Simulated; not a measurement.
# Au(100) / 5.25 Å vacuum / Au(100): current against voltage, part 2 of 2

Aim: the current through Au(100) / 5.25 Å vacuum / Au(100) against voltage, with the density solved under bias.

unnamed code; plane-wave DFT, PBE, PAW files; density and current solved under bias between two reservoirs (Landauer), atoms on ideal sites.

So far. Step 2 (The bias sweep): The biased cycles converged, and the potential of a lead differs from one period to the next by at most 214 meV, more than the few hundredths of an eV wanted.

## Step 4: The same junction, with changed settings: basis.ecutwfc = "800 eV"

The run is repeated with changed settings as a check of sensitivity.

This step: plane-wave DFT, PBE, PAW files; density and current solved under bias between two reservoirs (Landauer), atoms on ideal sites; changed: basis.ecutwfc = "800 eV".

Input file input.yaml:

```yaml
crystal:
  lattice:
    - [2.8837582304, 0.0, 0.0]
    - [0.0, 2.8837582304, 0.0]
    - [0.0, 0.0, 64.11075]
  atoms:
    - { symbol: Au, position: [0.0, 0.0, 0.1091860569] }
    - { symbol: Au, position: [0.5, 0.5, 0.1409923453] }
    - { symbol: Au, position: [0.0, 0.0, 0.1727986336] }
    - { symbol: Au, position: [0.5, 0.5, 0.204604922] }
    - { symbol: Au, position: [0.0, 0.0, 0.2364112103] }
    - { symbol: Au, position: [0.5, 0.5, 0.2682174986] }
    - { symbol: Au, position: [0.0, 0.0, 0.300023787] }
    - { symbol: Au, position: [0.5, 0.5, 0.3318300753] }
    - { symbol: Au, position: [0.0, 0.0, 0.3636363636] }
    - { symbol: Au, position: [0.5, 0.5, 0.395442652] }
    - { symbol: Au, position: [0.0, 0.0, 0.4272489403] }
    - { symbol: Au, position: [0.5, 0.5, 0.4590552286] }
    - { symbol: Au, position: [0.5, 0.5, 0.5409447714] }
    - { symbol: Au, position: [0.0, 0.0, 0.5727510597] }
    - { symbol: Au, position: [0.5, 0.5, 0.604557348] }
    - { symbol: Au, position: [0.0, 0.0, 0.6363636364] }
    - { symbol: Au, position: [0.5, 0.5, 0.6681699247] }
    - { symbol: Au, position: [0.0, 0.0, 0.699976213] }
    - { symbol: Au, position: [0.5, 0.5, 0.7317825014] }
    - { symbol: Au, position: [0.0, 0.0, 0.7635887897] }
    - { symbol: Au, position: [0.5, 0.5, 0.795395078] }
    - { symbol: Au, position: [0.0, 0.0, 0.8272013664] }
    - { symbol: Au, position: [0.5, 0.5, 0.8590076547] }
    - { symbol: Au, position: [0.0, 0.0, 0.8908139431] }
kpoints:
  mp_grid: { grid: [7, 7, 1] }
hamiltonian:
  xc: pbe
scf:
  occupations: { method: fermi_dirac, width: 0.1 }
  max_iter: 80
output:
  current_voltage:
    leads: [[5, 7], [17, 19]]
    bias: [0.3, 0.6, 1.0, 1.5, 2.0]
    kmesh: [14, 14]
    de: 0.036
    electrode_ends: [11, 12]
  write_potential: true
  write_density: true
  volumetric_format: npy
basis:
  ecutwfc: "800 eV"
```

On the command line:

```sh
$ dft run input.yaml --threads 4 --pin off --max-ram 15360MiB --backend cpu --events-out ev --progress --plain --runs-dir out
```

Numbers of over 12 decimals in the logs are rounded to 6 here.

Output:

```text
[...]
Crystal: 24 atoms, lattice volume = 533.149 Å³
Basis set: ecut = 800 eV, 27479 PW (Γ)
Bands: 274, of which v1, the nominal top of the filled ones, is band 228 counted from 1 (227 counted from 0)
Symmetry: 16 space group operations
[...]
k-points: 10 of 49
[...]
SCF iter   1: F=—  HF=-315582.172111 eV  |F-HF|=—  |Δ(HF+E_count)|=         —  Δρ=4.77e-3  dr2=8.04e0  ethr=1.77e-3  ⟨swp⟩=6.1  Hψ=10290  notcnv=0  defer=176
[...]
SCF iter   8: F=-315581.977850 eV  HF=-315581.977850 eV  |F-HF|=9.08e-9  |Δ(HF+E_count)|=   9.49e-9  Δρ=1.51e-6  dr2=2.08e-8  ethr=2.19e-11  ⟨swp⟩=15.0  Hψ=12645  notcnv=0
SCF 1 converged in 8 iterations: F = -315581.977850 eV  dr2 = 2.08e-8
[...]
bias +0 V, iteration  1: dr2 1.48e-1 eV, mean Fermi level 14.5882 eV
bias +0 V, iteration  2: dr2 6.62e-3 eV, mean Fermi level 14.5861 eV
bias +0 V, iteration  3: dr2 9.88e-4 eV, mean Fermi level 14.5872 eV
bias +0 V, iteration  4: dr2 7.17e-5 eV, mean Fermi level 14.5875 eV
bias +0 V, iteration  5: dr2 5.98e-6 eV, mean Fermi level 14.5874 eV
bias +0 V, iteration  6: dr2 3.01e-7 eV, mean Fermi level 14.5874 eV
bias +0 V, iteration  7: dr2 2.25e-8 eV, mean Fermi level 14.5874 eV
bias +0.3 V, iteration  1: dr2 1.51e1 eV, mean Fermi level 14.5931 eV
bias +0.3 V, iteration  2: dr2 3.11e0 eV, mean Fermi level 14.5880 eV
bias +0.3 V, iteration  3: dr2 9.65e-4 eV, mean Fermi level 14.5881 eV
bias +0.3 V, iteration  4: dr2 3.00e-4 eV, mean Fermi level 14.5876 eV
bias +0.3 V, iteration  5: dr2 1.06e-5 eV, mean Fermi level 14.5876 eV
bias +0.3 V, iteration  6: dr2 6.82e-7 eV, mean Fermi level 14.5876 eV
bias +0.3 V, iteration  7: dr2 1.54e-8 eV, mean Fermi level 14.5876 eV
bias +0.6 V, iteration  1: dr2 2.22e-5 eV, mean Fermi level 14.5878 eV
bias +0.6 V, iteration  2: dr2 1.27e-6 eV, mean Fermi level 14.5876 eV
bias +0.6 V, iteration  3: dr2 3.67e-7 eV, mean Fermi level 14.5876 eV
bias +0.6 V, iteration  4: dr2 7.18e-9 eV, mean Fermi level 14.5876 eV
bias +1 V, iteration  1: dr2 9.64e-4 eV, mean Fermi level 14.5875 eV
bias +1 V, iteration  2: dr2 2.16e-4 eV, mean Fermi level 14.5872 eV
bias +1 V, iteration  3: dr2 9.12e-7 eV, mean Fermi level 14.5869 eV
bias +1 V, iteration  4: dr2 2.34e-7 eV, mean Fermi level 14.5869 eV
bias +1 V, iteration  5: dr2 1.64e-8 eV, mean Fermi level 14.5869 eV
bias +1.5 V, iteration  1: dr2 5.93e-3 eV, mean Fermi level 14.5853 eV
bias +1.5 V, iteration  2: dr2 3.77e-4 eV, mean Fermi level 14.5845 eV
bias +1.5 V, iteration  3: dr2 1.90e-5 eV, mean Fermi level 14.5844 eV
bias +1.5 V, iteration  4: dr2 1.51e-5 eV, mean Fermi level 14.5845 eV
bias +1.5 V, iteration  5: dr2 4.70e-7 eV, mean Fermi level 14.5844 eV
bias +1.5 V, iteration  6: dr2 7.83e-8 eV, mean Fermi level 14.5844 eV
bias +2 V, iteration  1: dr2 6.34e-4 eV, mean Fermi level 14.5842 eV
bias +2 V, iteration  2: dr2 1.76e-4 eV, mean Fermi level 14.5841 eV
bias +2 V, iteration  3: dr2 1.31e-5 eV, mean Fermi level 14.5841 eV
bias +2 V, iteration  4: dr2 8.14e-7 eV, mean Fermi level 14.5840 eV
bias +2 V, iteration  5: dr2 1.44e-7 eV, mean Fermi level 14.5840 eV
bias +2 V, iteration  6: dr2 3.40e-8 eV, mean Fermi level 14.5840 eV
transmission: 159 of 1548 steps passed
transmission: 315 of 1548 steps passed
[...]
transmission: 1548 of 1548 steps passed
[...]
SCF converged after 8 iterations
Free energy (F): -315581.977850 eV
[...]
Internal energy: -315581.774580 eV  (E = F + TS)
E sigma→0 (E₀):  -315581.876215 eV
Entropy (-TS):   -0.203269 eV (-8.470 meV/atom)
Fermi energy:    14.570480 eV
[...]
--- Band table (eV; the first three rows and the last of 10) ---
  k-point 0: bands = [... 224 lower, 12.8271, 12.8271, 12.8805, 12.8805, 12.8808, 12.8808, 12.9510, 12.9510, ... 42 higher]
  k-point 1: bands = [... 224 lower, 12.7736, 12.7737, 12.8128, 12.8632, 12.9171, 12.9172, 12.9204, 12.9206, ... 42 higher]
  k-point 2: bands = [... 224 lower, 12.8118, 12.8119, 12.8187, 12.8189, 13.0922, 13.1283, 13.9926, 14.0412, ... 42 higher]
  k-point 9: bands = [... 224 lower, 16.7073, 16.7082, 17.2557, 17.2662, 17.2785, 17.2817, 17.8113, 17.8232, ... 42 higher]
--- Current–voltage curve ---
[...]
electrodes : end at 29.43 and 34.68 Å
  density    : 295 bands, filled at a thermal energy of 1.000e-1 eV; current at 300 K
[...]
At 0 V the conductance is 1.5461e-6 S, 1.8592e13 S/m².
```

Wall time 52 min (4 threads of Arm Neoverse V1, shared host); peak memory 9.4 GiB.

This step gave:

- free energy: -315581.9778 eV
- energy at zero smearing: -315581.8762 eV

Cell area 8.316 Å². Table of current through one cell, I by bias:

| bias (V) | current through one cell, I (μA) |
| --- | --- |
| 0.000 | 0 |
| 0.300 | 0.464 |
| 0.600 | 0.936 |
| 1.000 | 1.58 |
| 1.500 | 2.38 |
| 2.000 | 3.20 |

Curves for up to five of the biases; the window between the two Fermi levels is ±V/2. Table of transmission per spin, zone mean by energy, zero at the mean Fermi level; read off at these points:

| energy (eV) | 0 V | 0.3 V | 0.6 V | 1.5 V | 2 V |
| --- | --- | --- | --- | --- | --- |
| -1.2 | - | - | - | - | 0.0172 |
| -1.0 | - | - | - | 0.0144 | 0.0218 |
| -0.8 | - | - | - | 0.0147 | 0.0150 |
| -0.6 | - | - | - | 0.0154 | 0.0166 |
| -0.4 | - | 0.0159 | 0.0160 | 0.0161 | 0.0172 |
| -0.2 | 0.0177 | 0.0176 | 0.0178 | 0.0178 | 0.0184 |
| 0.0 | 0.0199 | 0.0200 | 0.0199 | 0.0199 | 0.0195 |
| 0.2 | 0.0227 | 0.0226 | 0.0227 | 0.0219 | 0.0217 |
| 0.4 | - | 0.0258 | 0.0260 | 0.0244 | 0.0242 |
| 0.6 | - | - | - | 0.0279 | 0.0243 |
| 0.8 | - | - | - | 0.0279 | 0.0277 |
| 1.0 | - | - | - | 0.0323 | 0.0274 |
| 1.2 | - | - | - | - | 0.0319 |

Table of open channels of the leads at 0 V, zone mean by energy, zero at the Fermi level:

| energy (eV) | channels left | channels right |
| --- | --- | --- |
| -0.288 | 0.883 | 0.883 |
| -0.252 | 0.862 | 0.862 |
| -0.216 | 0.862 | 0.862 |
| -0.180 | 0.883 | 0.883 |
| -0.144 | 0.903 | 0.903 |
| -0.108 | 0.903 | 0.903 |
| -0.072 | 0.903 | 0.903 |
| -0.036 | 0.903 | 0.903 |
| 0.000 | 0.944 | 0.944 |
| 0.036 | 0.944 | 0.944 |
| 0.072 | 0.944 | 0.944 |
| 0.108 | 0.944 | 0.944 |
| 0.144 | 0.944 | 0.944 |
| 0.180 | 0.944 | 0.944 |
| 0.216 | 0.964 | 0.964 |
| 0.252 | 0.985 | 0.985 |
| 0.288 | 0.985 | 0.985 |

Table of Hartree potential energy less that at 0 V, planar mean by z:

| z (Å) | 0.3 V (eV) | 0.6 V (eV) | 1 V (eV) | 1.5 V (eV) | 2 V (eV) |
| --- | --- | --- | --- | --- | --- |
| 0.0 | -0.00222 | -0.00387 | -0.00587 | -0.0117 | -0.0138 |
| 2.5 | 0.0664 | 0.133 | 0.221 | 0.329 | 0.441 |
| 5.0 | 0.133 | 0.265 | 0.440 | 0.659 | 0.881 |
| 7.5 | 0.149 | 0.299 | 0.496 | 0.743 | 0.991 |
| 10.0 | 0.150 | 0.299 | 0.498 | 0.745 | 0.994 |
| 12.5 | 0.150 | 0.299 | 0.498 | 0.744 | 0.993 |
| 15.0 | 0.149 | 0.298 | 0.495 | 0.740 | 0.987 |
| 17.5 | 0.148 | 0.296 | 0.491 | 0.734 | 0.979 |
| 20.0 | 0.147 | 0.294 | 0.489 | 0.730 | 0.975 |
| 22.5 | 0.147 | 0.294 | 0.489 | 0.731 | 0.974 |
| 25.0 | 0.148 | 0.295 | 0.490 | 0.732 | 0.974 |
| 27.5 | 0.146 | 0.291 | 0.484 | 0.722 | 0.960 |
| 30.0 | 0.145 | 0.290 | 0.482 | 0.718 | 0.955 |
| 32.5 | -0.0469 | -0.0913 | -0.139 | -0.179 | -0.242 |
| 35.0 | -0.144 | -0.287 | -0.476 | -0.704 | -0.939 |
| 37.5 | -0.146 | -0.292 | -0.484 | -0.716 | -0.955 |
| 40.0 | -0.147 | -0.294 | -0.488 | -0.726 | -0.970 |
| 42.5 | -0.146 | -0.293 | -0.487 | -0.730 | -0.974 |
| 45.0 | -0.147 | -0.293 | -0.489 | -0.736 | -0.981 |
| 47.5 | -0.147 | -0.295 | -0.492 | -0.741 | -0.988 |
| 50.0 | -0.149 | -0.298 | -0.499 | -0.751 | -1.00 |
| 52.5 | -0.149 | -0.299 | -0.500 | -0.753 | -1.00 |
| 55.0 | -0.148 | -0.297 | -0.497 | -0.748 | -0.996 |
| 57.5 | -0.149 | -0.298 | -0.498 | -0.751 | -1.00 |
| 60.0 | -0.114 | -0.227 | -0.377 | -0.567 | -0.757 |
| 62.5 | -0.0464 | -0.0923 | -0.152 | -0.231 | -0.306 |

The conductance at 0 V is unchanged within 0.05 %.

## Step 5: Summary of results

| Property | Result |
| --- | --- |
| conductance at 0 V | 1.9e13 S/m² |
| current density at 0.3 V | 5.58e12 A/m² |
| current density at 0.6 V | 1.13e13 A/m² |
| current density at 1 V | 1.90e13 A/m² |
| current density at 1.5 V | 2.87e13 A/m² |
| current density at 2 V | 3.85e13 A/m² |
| voltage drop at 2 V | 1.95 V |

What this shows: The junction passes 3.9e13 A/m² at 2 V and has a conductance of 1.9e13 S/m² at 0 V. With 0.020 G0 per surface cell the junction is in the tunnelling regime. 97.5 % of the bias falls between the cuts in the two leads at 2 V, the rest at the reservoirs. I/V changes by a factor of 1.0 from 0.3 to 2 V: the curve is close to ohmic. At such a bias the atoms are still frozen at their places and the functional is that of the ground state; both are approximations. The leads' potential fails to repeat by up to 214 meV, more than the few hundredths of an eV wanted. On every other k-point the current differs by up to 6.9 % (at 1.5 V), a sign, though no proof, that the mesh serves. Spin-orbit coupling is left out, which matters for Au.

[Logs are printed without paths, hosts, clocks, repeated set-up lines and the standing remarks that a program may print on its own settings, such as how far it seeks lower states.]

[Hosts, paths, dates, database ids (printed as entryN), source tags and the programs' standing remarks are cut or masked in the printed files.]
